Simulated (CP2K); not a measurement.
# Near-edge X-ray absorption of 2-methylthiophene by TDDFT, part 2 of 2

Aim: the absorption lines of gas-phase 2-methylthiophene (S L₂,₃ edge), atom by atom, and how they depend on functional, basis and the core-level correction.

CP2K 2026.2; core excitations of 2-methylthiophene by linear-response TDDFT with core-valence separation.

So far. Step 2 (Relaxing the start structure): The optimisation converged. Bond lengths (Å): C1–C2 1.498, C2–C3 1.379, C2–S6 1.733, C3–C4 1.425, C4–C5 1.375, C5–S6 1.721, C–H 1.085 to 1.100. Step 4 (GW2X correction, S L₂,₃ edge): The lowest line over the strength cut lies at 167.30 eV, against 164.38 eV (PBEh(45%), aug-cc-pVDZ).

### Step 5. Another functional, S L₂,₃ edge

Level of this step: core excitations by linear-response TDDFT with core-valence separation, all-electron GAPW, PBE, spin-orbit coupling (CP2K).

Changed: functional from PBEh(45%) to PBE.

run.inp reads:

```
&GLOBAL
  PROJECT mol
  RUN_TYPE ENERGY
  PRINT_LEVEL LOW
  PREFERRED_DIAG_LIBRARY SCALAPACK
&END GLOBAL
&FORCE_EVAL
  &DFT
    BASIS_SET_FILE_NAME EMSL_BASIS_SETS
    POTENTIAL_FILE_NAME POTENTIAL
    AUTO_BASIS RI_XAS MEDIUM
    CHARGE 0
    &MGRID
      CUTOFF 300
      REL_CUTOFF 50
      NGRIDS 5
    &END MGRID
    &QS
      METHOD GAPW
    &END QS
    &POISSON
      PERIODIC NONE
      PSOLVER WAVELET
    &END POISSON
    &SCF
      SCF_GUESS ATOMIC
      EPS_SCF 1.0E-07
      MAX_SCF 60
    &END SCF
    &RELATIVISTIC
      METHOD ZORA
      ZORA_TYPE MP
      TRANSFORMATION ATOM
    &END RELATIVISTIC
    &XC
      &XC_FUNCTIONAL
        &PBE
        &END PBE
      &END XC_FUNCTIONAL
    &END XC
    &XAS_TDP
      &DONOR_STATES
        DEFINE_EXCITED BY_INDEX
        ATOM_LIST 6
        STATE_TYPES 2p
        N_SEARCH 10
        LOCALIZE
      &END DONOR_STATES
      TAMM_DANCOFF T
      N_EXCITED 16
      EXCITATIONS RCS_SINGLET
      EXCITATIONS RCS_TRIPLET
      SOC
      GRID S 150 200
      &KERNEL
        RI_REGION 3
        &XC_FUNCTIONAL
          &PBE
          &END PBE
        &END XC_FUNCTIONAL
      &END KERNEL
    &END XAS_TDP
    &LOCALIZE
    &END LOCALIZE
  &END DFT
  &SUBSYS
    &CELL
      ABC 14 14 14
      PERIODIC NONE
    &END CELL
    &TOPOLOGY
      &CENTER_COORDINATES
      &END CENTER_COORDINATES
    &END TOPOLOGY
    &COORD
      C    -2.005800    0.200098    0.014956
      C    -0.507679    0.177105    0.026890
      C     0.331128   -0.898666   -0.172248
      C     1.714260   -0.565529   -0.089240
      C     1.918208    0.767884    0.175222
      S     0.423295    1.608692    0.319657
      H    -2.421871    0.530116    0.977994
      H    -2.402630    0.870725   -0.761154
      H    -2.387634   -0.808979   -0.187048
      H    -0.042778   -1.901585   -0.373746
      H     2.524273   -1.280194   -0.220215
      H     2.857229    1.300334    0.288933
    &END COORD
    &KIND C
      BASIS_SET aug-cc-pVDZ
      POTENTIAL ALL
    &END KIND
    &KIND S
      BASIS_SET aug-cc-pVDZ
      POTENTIAL ALL
    &END KIND
    &KIND H
      BASIS_SET aug-cc-pVDZ
      POTENTIAL ALL
    &END KIND
  &END SUBSYS
&END FORCE_EVAL
```

On the command line:

```
> OMP_NUM_THREADS=2 cp2k.psmp -i run.inp -o run.out
```

Numbers of over 12 decimals in the logs are rounded to 6 here.

What it wrote:

```text
 [... SCF ...]
 Total energy:                                              -593.561375
 [...]
  # Start of calculations for donor state of type 2p for atom   6 of kind S
    The following localized MO(s) have been associated with the donor state(s)
    based on the overlap with the components of a minimal STO basis:
                                             Spin   MO index     overlap(sum)
                                                1          8          1.37959
[...]
1        10      1.000
    Calculations done:
    First singlet XAS excitation energy (eV):                155.121271
    First triplet XAS excitation energy (eV):                154.936148
    First SOC XAS excitation energy (eV):                    154.606459
  !===========================================================================!
  !     End of TDDFPT driven X-rays absorption spectroscopy calculations      !
  !===========================================================================!
 ENERGY| Total FORCE_EVAL ( QS ) energy [hartree]           -593.561375
```

Wall time 60 s (2 threads of Arm Neoverse V2, shared host); peak memory 1.5 GiB; 93 s of CPU time.

The lowest line over the strength cut lies at 155.45 eV, against 164.38 eV (PBEh(45%), aug-cc-pVDZ).

### Step 6. Another basis, S L₂,₃ edge

Changed: basis from aug-cc-pVDZ to pc-1.

run.inp reads:

```
&GLOBAL
  PROJECT mol
  RUN_TYPE ENERGY
  PRINT_LEVEL LOW
  PREFERRED_DIAG_LIBRARY SCALAPACK
&END GLOBAL
&FORCE_EVAL
  &DFT
    BASIS_SET_FILE_NAME EMSL_BASIS_SETS
    POTENTIAL_FILE_NAME POTENTIAL
    AUTO_BASIS RI_XAS MEDIUM
    CHARGE 0
    &MGRID
      CUTOFF 300
      REL_CUTOFF 50
      NGRIDS 5
    &END MGRID
    &QS
      METHOD GAPW
    &END QS
    &POISSON
      PERIODIC NONE
      PSOLVER WAVELET
    &END POISSON
    &SCF
      SCF_GUESS ATOMIC
      EPS_SCF 1.0E-07
      MAX_SCF 60
    &END SCF
    &RELATIVISTIC
      METHOD ZORA
      ZORA_TYPE MP
      TRANSFORMATION ATOM
    &END RELATIVISTIC
    &XC
      &XC_FUNCTIONAL
        &HYB_GGA_XC_PBEH
          _BETA 0.45
        &END HYB_GGA_XC_PBEH
      &END XC_FUNCTIONAL
      &HF
        FRACTION 0.45
        &MEMORY
          MAX_MEMORY 6000
        &END MEMORY
      &END HF
    &END XC
    &XAS_TDP
      &DONOR_STATES
        DEFINE_EXCITED BY_INDEX
        ATOM_LIST 6
        STATE_TYPES 2p
        N_SEARCH 10
        LOCALIZE
      &END DONOR_STATES
      TAMM_DANCOFF T
      N_EXCITED 16
      EXCITATIONS RCS_SINGLET
      EXCITATIONS RCS_TRIPLET
      SOC
      GRID S 150 200
      &KERNEL
        RI_REGION 3
        &XC_FUNCTIONAL
          &HYB_GGA_XC_PBEH
            _BETA 0.45
          &END HYB_GGA_XC_PBEH
        &END XC_FUNCTIONAL
        &EXACT_EXCHANGE
          FRACTION 0.45
        &END EXACT_EXCHANGE
      &END KERNEL
    &END XAS_TDP
    &LOCALIZE
    &END LOCALIZE
  &END DFT
  &SUBSYS
    &CELL
      ABC 14 14 14
      PERIODIC NONE
    &END CELL
    &TOPOLOGY
      &CENTER_COORDINATES
      &END CENTER_COORDINATES
    &END TOPOLOGY
    &COORD
      C    -2.005800    0.200098    0.014956
      C    -0.507679    0.177105    0.026890
      C     0.331128   -0.898666   -0.172248
      C     1.714260   -0.565529   -0.089240
      C     1.918208    0.767884    0.175222
      S     0.423295    1.608692    0.319657
      H    -2.421871    0.530116    0.977994
      H    -2.402630    0.870725   -0.761154
      H    -2.387634   -0.808979   -0.187048
      H    -0.042778   -1.901585   -0.373746
      H     2.524273   -1.280194   -0.220215
      H     2.857229    1.300334    0.288933
    &END COORD
    &KIND C
      BASIS_SET pc-1
      POTENTIAL ALL
    &END KIND
    &KIND S
      BASIS_SET pc-1
      POTENTIAL ALL
    &END KIND
    &KIND H
      BASIS_SET pc-1
      POTENTIAL ALL
    &END KIND
  &END SUBSYS
&END FORCE_EVAL
```

What it wrote:

```text
 [... SCF ...]
 Total energy:                                              -593.609619
 [...]
  # Start of calculations for donor state of type 2p for atom   6 of kind S
    The following localized MO(s) have been associated with the donor state(s)
    based on the overlap with the components of a minimal STO basis:
                                             Spin   MO index     overlap(sum)
                                                1          8          1.37564
[...]
1        10      1.000
    Calculations done:
    First singlet XAS excitation energy (eV):                164.218835
    First triplet XAS excitation energy (eV):                163.902435
    First SOC XAS excitation energy (eV):                    163.595483
  !===========================================================================!
  !     End of TDDFPT driven X-rays absorption spectroscopy calculations      !
  !===========================================================================!
 ENERGY| Total FORCE_EVAL ( QS ) energy [hartree]           -593.609619
```

It took 50 s on 2 threads; peak memory 1.5 GiB.

The lowest line over the strength cut lies at 163.78 eV, against 164.38 eV (PBEh(45%), aug-cc-pVDZ).

```
              atom  energy (eV)  states  strength, one atom
S6 (bonded to 2 C)       163.78       2              0.0015
                         163.87       2              0.0012
                         163.89       1              0.0004
                         164.21       1              0.0023
```

### Step 7. A changed run, S L₂,₃ edge

In this try the input is made faulty on purpose, to show what that does.

run.inp reads:

```
&GLOBAL
  PROJECT mol
  RUN_TYPE ENERGY
  PRINT_LEVEL LOW
  PREFERRED_DIAG_LIBRARY SCALAPACK
&END GLOBAL
&FORCE_EVAL
  &DFT
    BASIS_SET_FILE_NAME EMSL_BASIS_SETS
    POTENTIAL_FILE_NAME POTENTIAL
    AUTO_BASIS RI_XAS MEDIUM
    CHARGE 0
    &MGRID
      CUTOFF 300
      REL_CUTOFF 50
      NGRIDS 5
    &END MGRID
    &QS
      METHOD GAPW
    &END QS
    &POISSON
      PERIODIC NONE
      PSOLVER WAVELET
    &END POISSON
    &SCF
      SCF_GUESS RESTART
      EPS_SCF 1.0E-07
      MAX_SCF 60
    &END SCF
    &RELATIVISTIC
      METHOD ZORA
      ZORA_TYPE MP
      TRANSFORMATION ATOM
    &END RELATIVISTIC
    &XC
      &XC_FUNCTIONAL
        &HYB_GGA_XC_PBEH
          _BETA 0.45
        &END HYB_GGA_XC_PBEH
      &END XC_FUNCTIONAL
      &HF
        FRACTION 0.45
        &MEMORY
          MAX_MEMORY 6000
        &END MEMORY
      &END HF
    &END XC
    &XAS_TDP
      &DONOR_STATES
        DEFINE_EXCITED BY_INDEX
        ATOM_LIST 6
        STATE_TYPES 2p
        N_SEARCH 10
        LOCALIZE
      &END DONOR_STATES
      TAMM_DANCOFF T
      N_EXCITED 2
      EXCITATIONS RCS_SINGLET
      EXCITATIONS RCS_TRIPLET
      SOC
      GRID S 150 200
      &KERNEL
        RI_REGION 3
        &XC_FUNCTIONAL
          &HYB_GGA_XC_PBEH
            _BETA 0.45
          &END HYB_GGA_XC_PBEH
        &END XC_FUNCTIONAL
        &EXACT_EXCHANGE
          FRACTION 0.45
        &END EXACT_EXCHANGE
      &END KERNEL
    &END XAS_TDP
    &LOCALIZE
    &END LOCALIZE
  &END DFT
  &SUBSYS
    &CELL
      ABC 14 14 14
      PERIODIC NONE
    &END CELL
    &TOPOLOGY
      &CENTER_COORDINATES
      &END CENTER_COORDINATES
    &END TOPOLOGY
    &COORD
      C    -2.005800    0.200098    0.014956
      C    -0.507679    0.177105    0.026890
      C     0.331128   -0.898666   -0.172248
      C     1.714260   -0.565529   -0.089240
      C     1.918208    0.767884    0.175222
      S     0.423295    1.608692    0.319657
      H    -2.421871    0.530116    0.977994
      H    -2.402630    0.870725   -0.761154
      H    -2.387634   -0.808979   -0.187048
      H    -0.042778   -1.901585   -0.373746
      H     2.524273   -1.280194   -0.220215
      H     2.857229    1.300334    0.288933
    &END COORD
    &KIND C
      BASIS_SET aug-cc-pVDZ
      POTENTIAL ALL
    &END KIND
    &KIND S
      BASIS_SET aug-cc-pVDZ
      POTENTIAL ALL
    &END KIND
    &KIND H
      BASIS_SET aug-cc-pVDZ
      POTENTIAL ALL
    &END KIND
  &END SUBSYS
&END FORCE_EVAL
```

What it wrote:

```text
 [... SCF ...]
 Total energy:                                              -593.665495
 [...]
  # Start of calculations for donor state of type 2p for atom   6 of kind S
    The following localized MO(s) have been associated with the donor state(s)
    based on the overlap with the components of a minimal STO basis:
                                             Spin   MO index     overlap(sum)
                                                1          8          1.37597
[...]
1        10      1.000
    Calculations done:
    First singlet XAS excitation energy (eV):                164.808090
    First triplet XAS excitation energy (eV):                164.532267
    First SOC XAS excitation energy (eV):                    164.226606
  !===========================================================================!
  !     End of TDDFPT driven X-rays absorption spectroscopy calculations      !
  !===========================================================================!
 ENERGY| Total FORCE_EVAL ( QS ) energy [hartree]           -593.665495
```

Run time: 25 s. Hardware: 2 threads; peak memory 2.3 GiB.

The input has a fault: far too few excited states. The lowest line over the strength cut lies at 164.38 eV, against 164.38 eV (PBEh(45%), aug-cc-pVDZ).

```
              atom  energy (eV)  states  strength, one atom
S6 (bonded to 2 C)       164.38       1              0.0006
                         164.48       1              0.0017
                         164.81       1              0.0021
                         165.55       3              0.0014
```

### Step 8. The S L₂,₃ edge level by level

```
           level  exact exchange (%)  S6 (eV)
             PBE                   0    156.8
       PBEh(45%)                  45    164.6
PBEh(45%) + GW2X                  45    167.5
```

First maxima of the broadened partial spectra.

### Step 9. Summary of results

* S L₂,₃ edge, leading lines, PBEh(45%) + GW2X: S6 167.42 eV

What this shows: Lines are vertical, at one geometry, with no vibrational structure. GW2X ionisation energies and lines can be off by 1 to 2 eV either way, and a good line position may hide errors that cancel. Rydberg lines, and the discretised continuum above threshold, depend on the basis and the box.

[Banner, clock and machine lines of the logs are left out without a mark of their own.]

[Logs are printed without paths, hosts, clocks, repeated set-up lines and the standing remarks that a program may print on its own settings, such as how far it seeks lower states.]

[Hosts, paths, dates, database ids (printed as entryN), source tags and the programs' standing remarks are cut or masked in the printed files.]
